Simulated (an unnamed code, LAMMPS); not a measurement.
# Convergence of a linear-scaling basis for ionic liquid Pyr13+ FSI- at 400 K (144 atoms), part 2 of 2

Wanted: errors and times of a linear-scaling basis for ionic liquid Pyr13+ FSI- at 400 K (144 atoms). A setting counts as converged where the r.m.s. difference of forces stays under 1 % of the r.m.s. force.

unnamed code; Kohn-Sham DFT, PBE+D4, PAW (set soft_2), plane waves.

The cell: 32 C, 8 N, 72 H, 8 S, 16 O and 8 F. The network of contacts between molecules at the start is that of the classical potential that made the cell. The density was typed from a rule of thumb and may lie off the real one at this temperature. Sampling is at Γ alone, for a cell whose shortest periodic width is 12 Å.

So far. Step 13 (Support functions medium, radius 5.08 Å): Forces differ from the reference by 0.45 meV/Å r.m.s., 0.043 % of their size, well within a tolerance of 1 %; the energy by -0.54 meV/atom. It took 18 times the reference's time (shared host, so rough). Step 14 (Another setting: basis.ecutwfc = "550 eV"): Forces differ from the reference by 4.7 meV/Å r.m.s., 0.45 % of their size, within a tolerance of 1 %; the energy by -3.2 meV/atom.

### 17. The first run in detail

The first run, on the default basis, asked for the full analyses, so its electronic structure is set out here.

Neighbours are counted within 1.34 Å (H-C), 1.85 Å (C-C), 1.79 Å (C-N), 1.88 Å (O-S), 1.98 Å (F-S), 2.02 Å (N-S).

Length of the force by element and coordination:

```
element  coordination  atoms  mean length of the force (eV/Å)  spread  least  most
      C           all     32                             2.16   0.904  0.369  4.04
      F           all      8                             1.21   0.569  0.405  1.93
      H           all     72                             1.10   0.591  0.198  3.99
      N           all      8                             1.69   0.919  0.703  3.47
      N             2      4                             1.46   0.486  0.703  2.01
      N             4      4                             1.92    1.16  0.724  3.47
      O           all     16                             1.21   0.483  0.283  2.14
      S           all      8                             3.51    1.56  0.743  5.61
```

Löwdin charges by element and coordination (they lack the spilled electrons, 0.051 e an atom on average):

```
element  coordination  atoms  mean charge (e)  spread   least    most
      C           all     32           -0.268  0.0864  -0.447  -0.157
      F           all      8           -0.413  0.0141  -0.432  -0.394
      H           all     72            0.205  0.0216   0.159   0.246
      N           all      8           -0.360   0.470  -0.852   0.121
      N             2      4           -0.829  0.0138  -0.852  -0.816
      N             4      4             0.11  0.0088  0.0989   0.121
      O           all     16           -0.739  0.0206  -0.764  -0.700
      S           all      8             2.40  0.0261    2.36    2.44
```

States in the cell by windows of 1 eV, zero at the Fermi level; the larger projections on atomic orbitals stand beside the total:

```
from (eV)  to (eV)  total   C p   O p  H s   F p  N p  C s
      -14      -13    8.3   0.8   0.0  1.8   0.0  0.8  4.6
      -13      -12   11.7   1.2   0.0  2.8   0.0  1.8  5.6
      -12      -11   14.8   1.2   0.2  1.9   0.8  2.7  3.5
      -11      -10    1.3   0.1   0.0  0.1   0.1  0.3  0.2
      -10       -9   18.5   4.6   0.3  4.1   1.8  1.0  4.4
       -9       -8   15.5   3.0   0.5  2.8   2.9  0.8  2.6
       -8       -7   20.0   7.7   0.6  2.9   2.5  2.7  0.8
       -7       -6   32.0   9.0   6.0  3.9   2.9  2.4  0.6
       -6       -5   33.3  10.5   5.5  4.3   6.1  1.5  0.3
       -5       -4   46.0  16.4   5.4  7.4  11.7  2.2  0.3
       -4       -3   52.4  21.9   7.3  8.8   8.1  3.5  0.3
       -3       -2   52.8  19.2  15.1  9.8   2.7  3.5  0.2
       -2       -1   32.3   4.9  16.7  3.7   2.5  3.1  0.0
       -1        0   23.0   0.1  17.5  0.0   1.2  3.3  0.0
        0        1    2.1   0.0   1.4  0.0   0.0  0.7  0.0
        1        4    0.0   0.0   0.0  0.0   0.0  0.0  0.0
        4        5    2.0   0.1   0.2  0.5   0.1  0.0  0.3
```

The curve was stored every 0.100 eV, coarse against its broadening of 0.08 eV, so these counts are rough.

With fixed occupations the program's Fermi level is the highest filled level; weight inside the gap is the broadening of levels at its edges.

Between -26 and -14 eV lie 76 more states.

Not all projections were asked for or kept, so they needn't add up to the total.

The levels nearest the highest filled one (over half full), pooled over k-points and spins:

```
level less the highest filled one (eV)  occupation
                                -0.479           2
                                -0.422           2
                                -0.232           2
                                -0.175           2
                               -0.0664           2
                                     0           2
                                  4.80           0
                                  5.14           0
                                  5.30           0
                                  5.42           0
                                  5.46           0
                                  5.55           0
```

Electrostatic potential energy in the ab plane at fractional z = 0.149, with atoms of C and H and N and F and S within 0.2 Å of it. With pseudopotentials it is smooth inside the atoms' cores, unlike the true potential.

Ten even steps from '0' (-41 eV) to '9' (7 eV), each cell a mean:
```
999999999999999999999999999999999
999999999999999999999999999999999
658999999999889999999999999999999
437999999998228999999999999999998
546899999998447888888999999999987
001589999986103754678888999999973
010389999997215743568899999999872
213689999998678877788999999999875
878999999999999988888999999999988
999999999999999876678999999999999
999999999999997630048999999999999
999999999999971120048999999999999
999999999999997786547999999999999
999999999999999999757999889999999
999999999999999999999998537778999
999999999999999999999998643016899
999999999999999998999999972005899
999999999644898720279999985458999
999999998200476500179999841048999
999999998522543455799998730026899
999999999887753478999999875442799
999999999999876469999999999887899
999999999999983027999999999999999
999999999999995248999999999999999
```
Columns run along a (11.6 Å; values clipped at the 3rd and 97th percentile), rows up along b (11.6 Å). Atoms in or near the plane, at fractional coordinates: C at (0.53, 0.53), H at (0.38, 0.84), H at (0.44, 0.51), C at (0.83, 0.32), C at (0.81, 0.19), H at (0.75, 0.37), H at (0.88, 0.14), N at (0.32, 0.22), F at (0.52, 0.23), S at (0.03, 0.73).

ELF in the ab plane at fractional z = 0.149, with atoms of C and H and N and F and S within 0.2 Å of it. It is the smooth field of the valence electrons, not physical close to the nuclei.

Ten even steps from '0' (0.00 × 1e-1) to '9' (9.96 × 1e-1), each cell a mean:
```
111000000000146653000000000000000
555310000000000000111000000000003
887520000047874000220000000000026
776310000279998200000000000000025
554200000158997223212331010000013
333433310035655567754673000001234
213555520158875567863553000035556
545556630069984223321110000157766
433345420036641001110000000146765
111122200000002335541000000024543
000000000000379862353100000001110
000000000002899983476300000000000
000000000002899977999710121000000
000000000000145436999502785222100
000000000000000001454017998656410
000000001344200011000028997457510
000000004788610367641002565335310
000000026888731577873000158874100
000000037734753576774003554565200
000000036765664556651016772389851
000000013444445531100014665799994
000000000000146764200001222589983
000000011000267778620000000135420
000000011100278887510000000000000
```
Columns run along a (11.6 Å), rows up along b (11.6 Å). Atoms in or near the plane, at fractional coordinates: C at (0.53, 0.53), H at (0.38, 0.84), H at (0.44, 0.51), C at (0.83, 0.32), C at (0.81, 0.19), H at (0.75, 0.37), H at (0.88, 0.14), N at (0.32, 0.22), F at (0.52, 0.23), S at (0.03, 0.73).

Mean Löwdin charges: C -0.27, F -0.41, H +0.20, N -0.36, O -0.74, S +2.40 e (they miss 1.7 % of the electrons, so they add up to more than the cell's charge).

### 18. Local order

Bonds and neighbours are counted at the geometry of the runs.

Density 1.33 g/cm³, 10.70 Å³ an atom.

Pair distribution functions g(r), in bins of 0.2 Å:

```
r (Å)  total   H-H   H-C   H-O   H-F   H-N   H-S
 1.00   2.13  0.00  9.60  0.00  0.00  0.00  0.00
 1.20   1.44  0.00  6.50  0.00  0.00  0.00  0.00
 1.40   0.80  0.00  0.00  0.00  0.00  0.00  0.00
 1.60   1.15  0.79  0.00  0.00  0.00  0.00  0.00
 1.80   0.68  2.72  0.00  0.00  0.00  0.00  0.00
 2.00   0.54  0.30  1.33  0.00  0.00  3.05  0.00
 2.20   1.49  1.25  3.46  0.32  0.41  5.23  0.00
 2.40   1.38  2.15  0.60  0.54  0.73  0.20  0.00
 2.60   1.38  1.94  1.66  0.95  0.62  0.46  0.00
 2.80   0.90  1.02  1.68  0.88  0.67  1.23  0.00
 3.00   0.85  1.28  1.17  0.60  0.12  0.48  0.24
 3.20   0.88  0.91  1.31  1.00  1.14  0.30  0.41
 3.40   0.90  0.88  1.34  0.83  0.94  0.57  0.55
 3.60   0.88  1.17  0.80  0.95  0.89  0.32  1.00
 3.80   0.83  1.13  0.70  0.74  0.81  0.29  1.31
 4.00   0.91  1.05  1.01  1.09  1.06  0.33  0.87
 4.20   1.04  1.12  1.16  0.82  0.91  0.97  1.27
 4.40   0.95  0.98  0.84  0.93  0.83  1.15  1.21
 4.60   0.97  1.06  0.73  0.98  1.47  1.15  0.90
 4.80   0.99  1.08  0.97  0.99  0.78  0.97  0.97
 5.00   1.01  0.86  0.88  1.51  0.94  1.06  0.89
 5.20   1.04  0.92  1.05  1.02  0.91  1.10  1.54
 5.40   0.95  0.71  0.84  0.95  1.35  0.84  1.39
 5.60   1.10  0.95  0.88  1.36  1.32  1.32  1.39
```

Bonds by pair of elements; cutoffs follow the first minimum of g(r), held within bounds set by covalent radii, and pairs that aren't listed don't count as bonded:

```
pair A-B  cutoff (Å)  bonds  mean length (Å)  spread (Å)  shortest (Å)  B about A  A about B
     H-C        1.34     72             1.09       0.033          1.00          1       2.25
     C-C        1.85     20             1.51       0.048          1.42       1.25       1.25
     C-N        1.79     16             1.52       0.037          1.45        0.5          2
     O-S        1.88     16             1.45       0.017          1.41          1          2
     F-S        1.98      8             1.59       0.027          1.55          1          1
     N-S        2.02      8             1.57       0.023          1.53          1          1
```

How many atoms have how many bonded neighbours:

```
element  mean   1  2   4
      C     4   0  0  32
      F     1   8  0   0
      H     1  72  0   0
      N     3   0  4   4
      O     1  16  0   0
      S     4   0  0   8
```

Rings of the network by King's shortest-path rule, up to 12 atoms, one path for each pair of neighbours; H, halogens, alkali and alkaline-earth atoms are left out, and the last column divides by all other atoms, bonded or not:

```
ring size (atoms)  rings  per network atom
                5      4             0.062
```

By these cutoffs all C atoms have 4, all F atoms have 1, all H atoms have 1 and 50 % of N atoms have 2 and as many 4 bonded neighbours. All rings counted have 5 atoms.

A closer look about S141, which bears the longest force: 15 atoms, nearest first, numbered in the order of the input, with positions taken from that point.

```
atom      x      y      z  distance (Å)  bonds  Löwdin charge (e)     Fx     Fy  Fz (eV/Å)
S141   0.00   0.00   0.00          0.00      4               2.39   0.30  -5.03       2.48
O143  -0.48   0.29   1.33          1.44      1              -0.72  -1.06   0.57      -0.20
O142  -0.69  -1.06  -0.73          1.46      1              -0.73  -0.16   0.88      -0.26
N136   0.63   1.14  -0.80          1.53      2              -0.82   1.49   1.18      -0.64
F144   1.35  -0.82   0.46          1.64      1              -0.43   0.28   0.56      -0.66
S137  -0.42   2.20  -1.21          2.54      4               2.40  -3.54   2.39      -3.13
F140  -1.18   2.61   0.11          2.87      1              -0.42   0.15   0.83       1.58
O138  -1.58   1.64  -1.91          2.97      1              -0.76   0.87  -0.35      -0.34
O116   1.05   2.43   1.79          3.19      1              -0.70   0.66  -1.37       1.01
 H96  -3.06  -1.02  -0.52          3.27      1               0.21  -0.41  -0.38      -0.64
 H44   0.24  -3.32  -0.05          3.33      1               0.23   0.28  -0.25      -0.20
O121   2.32  -1.50  -2.07          3.45      1              -0.72  -1.29  -0.24      -0.66
 H27  -2.81   1.55   1.32          3.47      1               0.22   0.53  -0.57      -0.83
F117   3.04   1.57   0.74          3.50      1              -0.41   0.02  -0.14      -0.38
 H15  -2.50  -0.23   2.54          3.57      1               0.22   1.43  -0.56      -0.52
```

The column of bonds counts only the pairs H-C within 1.34 Å, C-C within 1.85 Å, C-N within 1.79 Å, O-S within 1.88 Å, F-S within 1.98 Å, N-S within 2.02 Å; other neighbours, such as metal atoms beside each other in a compound, aren't counted, and periodic images can show an atom twice.

### 19. Outcome

| Property | Result |
| --- | --- |
| free energy per atom | -243.0866 eV/atom |
| pressure | 2.267 GPa |
| r.m.s. force component | 1.051 eV/Å |
| gap (highest filled to lowest empty level) | 4.802 eV |
| wall time of the 12 DFT runs | 10 min |

In words: Against plane waves at 750 eV, the forces differ by 0.70 meV/Å (0.066 %) with support functions medium, and by 0.45 meV/Å in the closest run (support functions medium, radius 5.08 Å). At 144 atoms the fastest of the runs at a preset level, support functions low, takes 4.9 times the time of plane waves, in 12 SCF cycles against 10. Differences between support functions and plane waves include what basis error the plane-wave run still has. As the radius goes from 3.29 to 5.08 Å, the force difference goes from 0.81 to 0.45 meV/Å, and the time from 33 s to 1.9 min.

Filled and empty levels are parted by 4.80 eV (at Γ alone); a semilocal functional tends to put such gaps too low. In a disordered cell it changes from sample to sample and from frame to frame. With the cutoffs above, all C atoms have 4, all F atoms have 1, all H atoms have 1 and 50 % of N atoms have 2 and as many 4 bonded neighbours.

**Limits.** The force components of 1.1 eV/Å r.m.s. reflect the temperature of the frame as well as the gap between the generating potential and DFT, above all in bond lengths inside molecules. The pressure of 2.3 GPa is that of one thermal frame, in which the classical model's bond lengths enter as well as the volume, without the kinetic term and with the strain of bonds inside molecules.

Wall times in the study that this comes from, which may hold more runs than are used here (H9C4SNO2F, 144 atoms), on shared hosts:

| program | run | level | k-mesh | cutoff | hardware | runs | wall time |
| --- | --- | --- | --- | --- | --- | --- | --- |
| unnamed code | SCF and DOS | PBE+D4 | 1×1×1 | 420 eV | 8 threads of AMD EPYC 9R45 (Zen 5) | 1 | 5.4 s |
| unnamed code | SCF | PBE+D4 | 1×1×1 | 750 eV | 8 threads of AMD EPYC 9R45 (Zen 5) | 1 | 6.2 s |
| unnamed code | SCF | PBE+D4, medium-accuracy support functions | 1×1×1 | 631 eV | 8 threads of AMD EPYC 9R45 (Zen 5) | 7 | 33 s to 1.9 min each |
| unnamed code | SCF | PBE+D4, low-accuracy support functions | 1×1×1 | 420 eV | 8 threads of AMD EPYC 9R45 (Zen 5) | 1 | 30 s |
| unnamed code | SCF | PBE+D4, high-accuracy support functions | 1×1×1 | 795 eV | 8 threads of AMD EPYC 9R45 (Zen 5) | 1 | 2.7 min |
| unnamed code | SCF and DOS | PBE+D4 | 1×1×1 | 550 eV | 8 threads of AMD EPYC 9R45 (Zen 5) | 1 | 6.6 s |

[Logs are printed without paths, hosts, clocks, repeated set-up lines and the standing remarks that a program may print on its own settings, such as how far it seeks lower states.]

[Hosts, paths, dates, database ids (printed as entryN), source tags and the programs' standing remarks are cut or masked in the printed files.]
